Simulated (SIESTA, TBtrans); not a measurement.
## Green-function transport: 13 atomic layers of GaAs(001), As-terminated, between Pd(100) leads (relaxed at zero bias, lead layers held)

Which level of theory is enough for the transmission of 13 atomic layers of GaAs(001), As-terminated, between Pd(100) leads (relaxed at zero bias, lead layers held)? The current runs along the third cell vector; the first and last atoms are layers of the leads.

Method: PBE, numerical atomic orbitals (DZP), PseudoDojo norm-conserving files converted to PSML; other levels are named step by step, in the first sound run; inputs show where later runs differ, in SIESTA 5.4.2 and TBtrans 5.4.2.

This is a report of a sequence of runs, with most program output left out.

In doubt: a PseudoDojo file used here is known to give poor structures and forces, which bears on pressures, cells, forces and phonons.

## Step 1: Set-up

The cell holds 39 atoms: 26 Pd, 7 As and 6 Ga. Its edges and angles: a = 3.940 Å, b = 3.940 Å, c = 44.945 Å, α = 90.0°, β = 90.0°, γ = 90.0°. Regions: left electrode layer, 8 atoms (8 Pd); scattering region, 23 atoms (10 Pd, 7 As and 6 Ga); right electrode layer, 8 atoms (8 Pd). The structure's axis is c.

## Step 2: Relaxing the channel

Contact distances set the coupling to the leads, so they are relaxed before any transport step; the lead layers are held so that they stay copies of the electrode cell.

File RELAX.fdf:

```
SystemLabel RELAX
NumberOfAtoms 39
NumberOfSpecies 3
%block ChemicalSpeciesLabel
  1 46 Pd
  2 33 As
  3 31 Ga
%endblock ChemicalSpeciesLabel
LatticeConstant 1.0 Ang
%block LatticeVectors
  3.940000 0.000000 0.000000
  0.000000 3.940000 0.000000
  0.000000 0.000000 44.945341
%endblock LatticeVectors
AtomicCoordinatesFormat Ang
%block AtomicCoordinatesAndAtomicSpecies
  0.000000 0.000000 0.985000 1
  1.970000 1.970000 0.985000 1
  1.970000 0.000000 2.955000 1
  0.000000 1.970000 2.955000 1
  0.000000 0.000000 4.925000 1
  1.970000 1.970000 4.925000 1
  1.970000 0.000000 6.895000 1
  0.000000 1.970000 6.895000 1
  0.000000 0.000000 8.865000 1
  1.970000 1.970000 8.865000 1
  1.970000 0.000000 10.835000 1
  0.000000 1.970000 10.835000 1
  0.000000 0.000000 12.622372 2
  1.970000 0.000000 14.099922 3
  1.970000 1.970000 15.577472 2
  0.000000 1.970000 17.055021 3
  0.000000 0.000000 18.532571 2
  1.970000 0.000000 20.010121 3
  1.970000 1.970000 21.487670 2
  0.000000 1.970000 22.965220 3
  0.000000 0.000000 24.442770 2
  1.970000 0.000000 25.920319 3
  1.970000 1.970000 27.397869 2
  0.000000 1.970000 28.875419 3
  0.000000 0.000000 30.352968 2
  1.970000 0.000000 32.140341 1
  0.000000 1.970000 32.140341 1
  0.000000 0.000000 34.110341 1
  1.970000 1.970000 34.110341 1
  1.970000 0.000000 36.080341 1
  0.000000 1.970000 36.080341 1
  0.000000 0.000000 38.050341 1
  1.970000 1.970000 38.050341 1
  1.970000 0.000000 40.020341 1
  0.000000 1.970000 40.020341 1
  0.000000 0.000000 41.990341 1
  1.970000 1.970000 41.990341 1
  1.970000 0.000000 43.960341 1
  0.000000 1.970000 43.960341 1
%endblock AtomicCoordinatesAndAtomicSpecies
XC.Functional GGA
XC.Authors PBE
PAO.BasisSize DZP
PAO.EnergyShift 0.01 Ry
PAO.SplitNorm 0.15
Mesh.Cutoff 200 Ry
ElectronicTemperature 1200 K
Spin non-polarized
MaxSCFIterations 100
SCF.MustConverge false
SCF.DM.Tolerance 0.001
SCF.H.Tolerance 0.01 eV
SCF.Mixer.Method Pulay
SCF.Mixer.Weight 0.1
SCF.Mixer.History 8
WriteMullikenPop 1
%block kgrid.MonkhorstPack
  4 0 0 0.0
  0 4 0 0.0
  0 0 1 0.0
%endblock kgrid.MonkhorstPack
Diag.ParallelOverK true
MD.TypeOfRun Broyden
MD.Steps 14
MD.MaxForceTol 0.1 eV/Ang
MD.MaxDispl 0.15 Ang
Geometry.Must.Converge false
WriteForces true
WriteMDXmol true
%block Geometry.Constraints
  atom [1 -- 8]
  atom [32 -- 39]
%endblock Geometry.Constraints
```

Launch:

```sh
OMP_NUM_THREADS=1 mpirun -n 4 siesta RELAX.fdf > relax.out
```

It took 12 min on 4 MPI ranks of Arm Neoverse V2, shared host; peak memory 1.5 GiB.

The steps of the relaxation:

```csv
step,energy less that of the first step (eV)
1,0.0000
2,-0.1774
3,-0.4674
4,-0.4625
5,-0.4844
```

The atoms that moved most (Å):

```csv
atom,dx,dy,dz,length
As13,0.000,0.000,-0.143,0.143
As25,0.000,0.000,0.140,0.140
Pd26,0.000,0.000,-0.100,0.100
Pd12,0.000,0.000,0.099,0.099
Pd28,0.000,0.000,-0.028,0.028
Pd9,0.000,0.000,0.028,0.028
Pd11,0.000,0.000,-0.023,0.023
Pd27,0.000,0.000,0.023,0.023
```

Final coordinates:

```xyz
39
Lattice="3.9400 0.0000 0.0000 0.0000 3.9400 0.0000 0.0000 0.0000 44.9453" Properties=species:S:1:pos:R:3 pbc="T T T"
Pd    0.0000    0.0000    0.9850
Pd    1.9700    1.9700    0.9850
Pd    1.9700    0.0000    2.9550
Pd    0.0000    1.9700    2.9550
Pd    0.0000    0.0000    4.9250
Pd    1.9700    1.9700    4.9250
Pd    1.9700    0.0000    6.8950
Pd    0.0000    1.9700    6.8950
Pd    0.0000    0.0000    8.8931
Pd    1.9700    1.9700    8.8519
Pd    1.9700    0.0000   10.8121
Pd    0.0000    1.9700   10.9336
As    0.0000    0.0000   12.4797
Ga    1.9700    0.0000   14.1125
As    1.9700    1.9700   15.5884
Ga    0.0000    1.9700   17.0734
As    0.0000    0.0000   18.5406
Ga    1.9700    0.0000   20.0148
As    1.9700    1.9700   21.4862
Ga    0.0000    1.9700   22.9593
As    0.0000    0.0000   24.4343
Ga    1.9700    0.0000   25.9031
As    1.9700    1.9700   27.3902
Ga    0.0000    1.9700   28.8643
As    0.0000    0.0000   30.4934
Pd    1.9700    0.0000   32.0407
Pd    0.0000    1.9700   32.1632
Pd    0.0000    0.0000   34.0819
Pd    1.9700    1.9700   34.1246
Pd    1.9700    0.0000   36.0859
Pd    0.0000    1.9700   36.0738
Pd    0.0000    0.0000   38.0503
Pd    1.9700    1.9700   38.0503
Pd    1.9700    0.0000   40.0203
Pd    0.0000    1.9700   40.0203
Pd    0.0000    0.0000   41.9903
Pd    1.9700    1.9700   41.9903
Pd    1.9700    0.0000   43.9603
Pd    0.0000    1.9700   43.9603
```

This step gave:

- free energy: -128511.8119 eV
- Fermi energy: -4.671 eV
- orbitals: 728
- largest force component on a free atom: 0.09563 eV/Å
- geometry steps: 6

The path lists 5 of the run's 6 geometries; the energy of the last one is missing from the table. From the first geometry to the last the energy changes by -0.479 eV.

## Step 3: One principal layer of the lead

This step: PBE, numerical atomic orbitals (DZP), PseudoDojo norm-conserving files converted to PSML; periodic bulk run (SIESTA 5.4.2).

System of this step: principal layer of the lead. The cell holds 8 atoms: 8 Pd. Its edges and angles: a = 3.940 Å, b = 3.940 Å, c = 7.880 Å, α = 90.0°, β = 90.0°, γ = 90.0°. The structure's axis is c.

First the electrode alone: a periodic run of one principal layer, saved for the self-energies. Its Fermi level is the reference for all that follows.

File ELEC.fdf:

```
SystemLabel ELEC
NumberOfAtoms 8
NumberOfSpecies 3
%block ChemicalSpeciesLabel
  1 46 Pd
  2 33 As
  3 31 Ga
%endblock ChemicalSpeciesLabel
LatticeConstant 1.0 Ang
%block LatticeVectors
  3.940000 0.000000 0.000000
  0.000000 3.940000 0.000000
  0.000000 0.000000 7.880000
%endblock LatticeVectors
AtomicCoordinatesFormat Ang
%block AtomicCoordinatesAndAtomicSpecies
  0.000000 0.000000 0.985000 1
  1.970000 1.970000 0.985000 1
  1.970000 0.000000 2.955000 1
  0.000000 1.970000 2.955000 1
  0.000000 0.000000 4.925000 1
  1.970000 1.970000 4.925000 1
  1.970000 0.000000 6.895000 1
  0.000000 1.970000 6.895000 1
%endblock AtomicCoordinatesAndAtomicSpecies
XC.Functional GGA
XC.Authors PBE
PAO.BasisSize DZP
PAO.EnergyShift 0.01 Ry
PAO.SplitNorm 0.15
Mesh.Cutoff 300 Ry
ElectronicTemperature 300 K
Spin non-polarized
MaxSCFIterations 200
SCF.MustConverge true
SCF.DM.Tolerance 0.0001
SCF.H.Tolerance 0.001 eV
SCF.Mixer.Method Pulay
SCF.Mixer.Weight 0.05
SCF.Mixer.History 10
WriteMullikenPop 1
%block kgrid.MonkhorstPack
  8 0 0 0.0
  0 8 0 0.0
  0 0 12 0.0
%endblock kgrid.MonkhorstPack
Diag.ParallelOverK true
TS.HS.Save true
TS.DE.Save true
```

Launch:

```sh
OMP_NUM_THREADS=1 mpirun -n 4 siesta ELEC.fdf > periodic.lead.out
```

Elapsed: 26 s, on 4 MPI ranks; peak memory 0.9 GiB.

This step gave:

```yaml
free_energy: -29486.8948 eV
fermi_energy: -5.536 eV
orbitals: 152
largest_coupling_past_the_next_principal_layer: 0 eV
```

SIESTA lists orbital radii in bohr. The longest on the lead's atoms, 7.50 bohr, is 3.97 Å, so two such orbitals overlap up to 7.94 Å; the nearest atoms of layers two apart are 10.05 Å apart. The projectors of the pseudopotentials let the Hamiltonian reach a little farther than the overlap.

The open system couples each principal layer to its neighbours alone. The stored Hamiltonian has no element past the next layer.

## Step 4: The junction at zero bias, case PBE, DZP, periodic

This step: PBE, numerical atomic orbitals (DZP), PseudoDojo norm-conserving files converted to PSML; periodic run of the junction (SIESTA 5.4.2).

System of this step: 13 atomic layers of GaAs(001), As-terminated, between Pd(100) leads as built, then relaxed. The cell holds 39 atoms: 26 Pd, 7 As and 6 Ga. Cell: a = 3.940 Å, b = 3.940 Å, c = 44.945 Å, α = 90.0°, β = 90.0°, γ = 90.0°. Regions: left electrode layer, 8 atoms (8 Pd); scattering region, 23 atoms (10 Pd, 7 As and 6 Ga); right electrode layer, 8 atoms (8 Pd). The structure's axis is c.

The junction runs as a periodic cell, and its Hamiltonian is saved for the transmission.

File DEV.fdf:

```
SystemLabel DEV
NumberOfAtoms 39
NumberOfSpecies 3
%block ChemicalSpeciesLabel
  1 46 Pd
  2 33 As
  3 31 Ga
%endblock ChemicalSpeciesLabel
LatticeConstant 1.0 Ang
%block LatticeVectors
  3.940000 0.000000 0.000000
  0.000000 3.940000 0.000000
  0.000000 0.000000 44.945341
%endblock LatticeVectors
AtomicCoordinatesFormat Ang
%block AtomicCoordinatesAndAtomicSpecies
  0.000000 0.000000 0.985000 1
  1.970000 1.970000 0.985000 1
  1.970000 0.000000 2.955000 1
  0.000000 1.970000 2.955000 1
  0.000000 0.000000 4.925000 1
  1.970000 1.970000 4.925000 1
  1.970000 0.000000 6.895000 1
  0.000000 1.970000 6.895000 1
  0.000000 0.000000 8.893125 1
  1.970000 1.970000 8.851871 1
  1.970000 0.000000 10.812100 1
  0.000000 1.970000 10.933599 1
  -0.000000 -0.000000 12.479684 2
  1.970000 0.000000 14.112467 3
  1.970000 1.970000 15.588410 2
  0.000000 1.970000 17.073373 3
  0.000000 0.000000 18.540642 2
  1.970000 0.000000 20.014798 3
  1.970000 1.970000 21.486197 2
  -0.000000 1.970000 22.959294 3
  -0.000000 0.000000 24.434252 2
  1.970000 0.000000 25.903105 3
  1.970000 1.970000 27.390226 2
  -0.000000 1.970000 28.864321 3
  0.000000 -0.000000 30.493376 2
  1.970000 -0.000000 32.040748 1
  0.000000 1.970000 32.163192 1
  0.000000 -0.000000 34.081895 1
  1.970000 1.970000 34.124627 1
  1.970000 0.000000 36.085866 1
  0.000000 1.970000 36.073824 1
  0.000000 0.000000 38.050341 1
  1.970000 1.970000 38.050341 1
  1.970000 0.000000 40.020341 1
  0.000000 1.970000 40.020341 1
  0.000000 0.000000 41.990341 1
  1.970000 1.970000 41.990341 1
  1.970000 0.000000 43.960341 1
  0.000000 1.970000 43.960341 1
%endblock AtomicCoordinatesAndAtomicSpecies
XC.Functional GGA
XC.Authors PBE
PAO.BasisSize DZP
PAO.EnergyShift 0.01 Ry
PAO.SplitNorm 0.15
Mesh.Cutoff 300 Ry
ElectronicTemperature 300 K
Spin non-polarized
MaxSCFIterations 200
SCF.MustConverge true
SCF.DM.Tolerance 0.0001
SCF.H.Tolerance 0.001 eV
SCF.Mixer.Method Pulay
SCF.Mixer.Weight 0.05
SCF.Mixer.History 10
WriteMullikenPop 1
%block kgrid.MonkhorstPack
  8 0 0 0.0
  0 8 0 0.0
  0 0 2 0.0
%endblock kgrid.MonkhorstPack
%block TS.Elecs
  Left
  Right
%endblock TS.Elecs
%block TS.Elec.Left
  HS ELEC.TSHS
  DM-init bulk
  chemical-potential Left
  semi-inf-direction -A3
  electrode-position 1
  bulk true
  Eta 0.0001 eV
  Out-of-core false
  tbt.Out-of-core false
%endblock TS.Elec.Left
%block TS.Elec.Right
  HS ELEC.TSHS
  DM-init bulk
  chemical-potential Right
  semi-inf-direction +A3
  electrode-position end -1
  bulk true
  Eta 0.0001 eV
  Out-of-core false
  tbt.Out-of-core false
%endblock TS.Elec.Right
%block TS.ChemPots
  Left
  Right
%endblock TS.ChemPots
%block TS.ChemPot.Left
  mu V/2
  contour.eq
    begin
      C-Left
      T-Left
    end
%endblock TS.ChemPot.Left
%block TS.Contour.C-Left
  part circle
  from -110.0 eV + V/2 to -10 kT + V/2
  points 40
  method g-legendre
%endblock TS.Contour.C-Left
%block TS.Contour.T-Left
  part tail
  from prev to inf
  points 10
  method g-fermi
%endblock TS.Contour.T-Left
%block TS.ChemPot.Right
  mu -V/2
  contour.eq
    begin
      C-Right
      T-Right
    end
%endblock TS.ChemPot.Right
%block TS.Contour.C-Right
  part circle
  from -110.0 eV - V/2 to -10 kT - V/2
  points 40
  method g-legendre
%endblock TS.Contour.C-Right
%block TS.Contour.T-Right
  part tail
  from prev to inf
  points 10
  method g-fermi
%endblock TS.Contour.T-Right
TS.Elecs.Neglect.Principal true
TS.Contours.Eq.Pole 2.5 eV
%block TS.Contours.nEq
  neq
%endblock TS.Contours.nEq
%block TS.Contour.nEq.neq
  part line
  from -|V|/2 - 5 kT to |V|/2 + 5 kT
  delta 0.02 eV
  method mid-rule
%endblock TS.Contour.nEq.neq
Diag.ParallelOverK true
SaveElectrostaticPotential true
DM.UseSaveDM true
SolutionMethod diagon
TS.HS.Save true
```

Launch:

```sh
OMP_NUM_THREADS=1 mpirun -n 4 siesta DEV.fdf > periodic.scf0.out
```

Wall time 16 min (4 MPI ranks); peak memory 1.9 GiB.

This step gave:

```yaml
free_energy: -128511.0861 eV
fermi_energy: -4.718 eV
orbitals: 728
lead_step: 0.01171 eV
```

This run is periodic; the leads' self-energies come in only at the next step. Counted from each run's Fermi level, the end layer's on-site energies lie 0.012 eV from those of the bulk electrode, a small step on average.

## Step 5: T(E) at 0 V, case PBE, DZP, periodic

This step: PBE, numerical atomic orbitals (DZP), PseudoDojo norm-conserving files converted to PSML; Hamiltonian of the periodic cell between leads' self-energies (TBtrans 5.4.2).

With the Hamiltonian fixed, the transmission follows on an energy grid along the real axis; no further self-consistency is needed.

File TBT.fdf:

```
TS.Voltage 0 eV
TBT.HS DEV.TSHS
%block TBT.k
  14 0 0 0.0
  0 14 0 0.0
  0 0 1 0.0
%endblock TBT.k
%block TBT.Contour.line
  from -1.02 eV to 1.02 eV
  delta 0.04 eV
  method mid-rule
%endblock TBT.Contour.line
TBT.T.Bulk true
TBT.DOS.Gf true
TBT.T.Eig 0
TBT.Elecs.Eta 0.0001 eV
%include DEV.fdf
```

Launch:

```sh
OMP_NUM_THREADS=1 mpirun -n 4 tbtrans TBT.fdf > periodic.tbt0.out
```

It took 7 min on 4 MPI ranks; peak memory 0.26 GiB.

Numbers from this step:

| Quantity | Value |
| --- | --- |
| transmission at the Fermi level | 0.03582 |
| open channels of the lead | 3.163 |
| conductance | 0.03108 G₀ |
| conductance per area | 1.55e13 S/m² |

One spin. The transmission by energy, zero at the Fermi level:

energy (eV), transmission and a bar from the least value:
```
   -1.000      0.106 ##############################
   -0.920      0.080 #####################
   -0.880      0.064 ################
   -0.800      0.046 #########
   -0.720      0.050 ###########
   -0.680      0.075 ###################
   -0.640      0.048 ##########
   -0.600      0.031 #####
   -0.520      0.024 ##
   -0.440      0.022 #
   -0.360      0.020 #
   -0.320      0.023 ##
   -0.240      0.023 ##
   -0.160      0.025 ##
   -0.120      0.029 ####
   -0.040      0.031 ####
    0.000      0.036 ######
    0.040      0.026 ###
    0.120      0.034 ######
    0.160      0.058 ##############
    0.240      0.022 #
    0.320      0.018 
    0.360      0.019 #
    0.440      0.020 #
    0.520      0.025 ###
    0.600      0.034 ######
    0.640      0.041 ########
    0.720      0.055 #############
    0.800      0.067 #################
    0.880      0.075 ####################
    0.920      0.084 #######################
    1.000      0.106 ##############################
```

At the mean Fermi level; k in fractions of b1, b2. Transmission by k, the first 40 of 100 rows:

```csv
k1,k2,weight,t
-0.4286,0,0.0102,0.09423
-0.3571,0,0.0102,0.0479
-0.2857,0,0.0102,0.001957
-0.2143,0,0.0102,7.53e-4
-0.1429,0,0.0102,0.0375
-0.07143,0,0.0102,0.3861
0,0,0.005102,0.6236
0.5,0,0.005102,0.05715
-0.4286,0.07143,0.0102,0.05737
-0.3571,0.07143,0.0102,0.007096
-0.2857,0.07143,0.0102,0.005845
-0.2143,0.07143,0.0102,0.04811
-0.1429,0.07143,0.0102,0.3773
-0.07143,0.07143,0.0102,0.2453
0,0.07143,0.0102,0.3571
0.07143,0.07143,0.0102,0.2453
0.1429,0.07143,0.0102,0.3773
0.2143,0.07143,0.0102,0.04811
0.2857,0.07143,0.0102,0.005845
0.3571,0.07143,0.0102,0.007096
0.4286,0.07143,0.0102,0.05737
0.5,0.07143,0.0102,0.0308
-0.4286,0.1429,0.0102,1.00e-3
-0.3571,0.1429,0.0102,0.002657
-0.2857,0.1429,0.0102,0.003681
-0.2143,0.1429,0.0102,0.003073
-0.1429,0.1429,0.0102,0.04148
-0.07143,0.1429,0.0102,0.05534
0,0.1429,0.0102,0.03843
0.07143,0.1429,0.0102,0.05534
0.1429,0.1429,0.0102,0.04148
0.2143,0.1429,0.0102,0.003073
0.2857,0.1429,0.0102,0.003681
0.3571,0.1429,0.0102,0.002657
0.4286,0.1429,0.0102,1.00e-3
0.5,0.1429,0.0102,6.61e-4
-0.4286,0.2143,0.0102,1.65e-4
-0.3571,0.2143,0.0102,6.23e-5
-0.2857,0.2143,0.0102,6.33e-4
-0.2143,0.2143,0.0102,0.00216
```

Mulliken DOS an atom, one spin over height of the atomic layer and energy from the Fermi level.

log10 of the mean of each cell in states/eV. Values, 12 rows by 16 columns:
```
-0.3 -0.8 -0.8 -1.1 -1.3 -1.4 -1.5 -1.5 -1.5 -1.4 -1.3 -1.1 -0.8 -0.7 -0.8 -0.9
-0.2 -0.9 -0.9 -1.1 -1.4 -1.5 -1.7 -1.7 -1.7 -1.6 -1.4 -1.2 -1.0 -0.9 -0.9 -1.0
-0.2 -0.8 -0.8 -1.1 -1.4 -1.6 -1.7 -1.8 -1.8 -1.6 -1.4 -1.1 -0.8 -0.7 -0.8 -0.9
 0.5  0.8  0.9  0.6 -0.2 -0.7 -1.4 -1.8 -1.8 -1.7 -1.4 -1.2 -0.9 -0.7 -0.7 -0.8
 0.2 -0.7 -0.7 -1.0 -1.3 -1.5 -1.7 -1.6 -1.7 -1.5 -1.3 -1.0 -0.7 -0.6 -0.5 -0.6
 0.1 -0.5 -0.7 -0.9 -1.3 -1.5 -1.7 -1.7 -1.8 -1.6 -1.3 -1.0 -0.8 -0.5 -0.2 -0.1
 0.4 -0.4 -0.8 -1.0 -1.3 -1.5 -1.7 -1.7 -1.7 -1.5 -1.3 -1.0 -0.8 -0.3  0.0  0.2
 0.3 -0.2 -0.8 -0.9 -1.2 -1.5 -1.7 -1.8 -1.7 -1.5 -1.2 -0.9 -0.8 -0.2  0.1  0.2
 0.2 -0.3 -0.8 -0.9 -1.3 -1.5 -1.7 -1.8 -1.8 -1.5 -1.3 -1.0 -0.8 -0.3  0.0  0.0
 0.2 -0.3 -0.9 -1.0 -1.3 -1.3 -1.5 -1.4 -1.5 -1.3 -1.3 -1.0 -0.9 -0.3  0.0 -0.1
 0.4 -0.3 -0.9 -1.0 -1.2 -1.1 -1.2 -1.0 -1.2 -1.1 -1.1 -1.0 -0.9 -0.3  0.0  0.0
 0.2 -0.3 -1.0 -1.1 -1.2 -1.2 -1.3 -1.2 -1.4 -1.2 -1.2 -1.1 -1.0 -0.3  0.0 -0.1
```
Columns: height of the atomic layer (Å) from 8.87 to 36.1 (not evenly spaced); rows upwards: energy from the Fermi level (eV) from -1 to 1.

One spin. Open channels of the lead against energy, zero at the Fermi level:

energy (eV), open channels of the lead and a bar from the least value:
```
   -1.000       4.45 ###########################
   -0.960       4.53 ############################
   -0.880       4.36 ##########################
   -0.840       4.28 ##########################
   -0.800       4.30 ##########################
   -0.720       4.36 ##########################
   -0.680       4.30 ##########################
   -0.640       4.51 ############################
   -0.560       4.42 ###########################
   -0.520       4.45 ###########################
   -0.440       4.55 ############################
   -0.400       4.77 ##############################
   -0.360       4.65 #############################
   -0.280       4.79 ##############################
   -0.240       4.61 ############################
   -0.200       4.65 #############################
   -0.120       4.61 ############################
   -0.080       4.26 ##########################
   -0.040       3.65 #####################
    0.000       3.16 ################
    0.040       2.69 #############
    0.080       2.27 #########
    0.120       1.98 #######
    0.200       1.68 ####
    0.240       1.47 ##
    0.280       1.19 
    0.360       1.19 
    0.400       1.23 
    0.440       1.31 #
    0.520       1.31 #
    0.560       1.29 #
    0.640       1.33 #
    0.680       1.33 #
    0.720       1.33 #
    0.800       1.33 #
    0.840       1.41 ##
    0.880       1.45 ##
    0.960       1.45 ##
    1.000       1.45 ##
```

One spin; device region. Density of states, device against energy, zero at the Fermi level; read off at these points:

```csv
energy (eV),"density of states, device (states/eV)"
-1.000,11.1
-0.920,11.1
-0.800,17.0
-0.720,12.2
-0.600,10.6
-0.520,10.3
-0.440,11.7
-0.320,13.5
-0.240,13.5
-0.160,14.9
-0.040,15.4
0.000,9.25
0.040,9.70
0.160,6.02
0.240,5.68
0.320,3.17
0.440,140
0.520,5.24
0.600,3.34
0.720,4.16
0.800,2.62
0.920,4.30
1.000,2.78
```

The conductance is 0.0311 G0. That is a thermal mean; T at the Fermi level itself gives 0.0358 G0, and T(E) is not smooth near it. By hand: With G0 = 2e²/h = 77.48 µS, G = 0.0311 × 77.48 µS = 2.41 µS, a resistance of 415 kΩ a cell. Per area that is a resistance of 0.0645 Ω µm². The largest transmission lies at normal incidence, 0.62.

(Part 1 of 2 ends here.)

[Logs are printed without paths, hosts, clocks, repeated set-up lines and the standing remarks that a program may print on its own settings, such as how far it seeks lower states.]

[Hosts, paths, dates, database ids (printed as entryN), source tags and the programs' standing remarks are cut or masked in the printed files.]
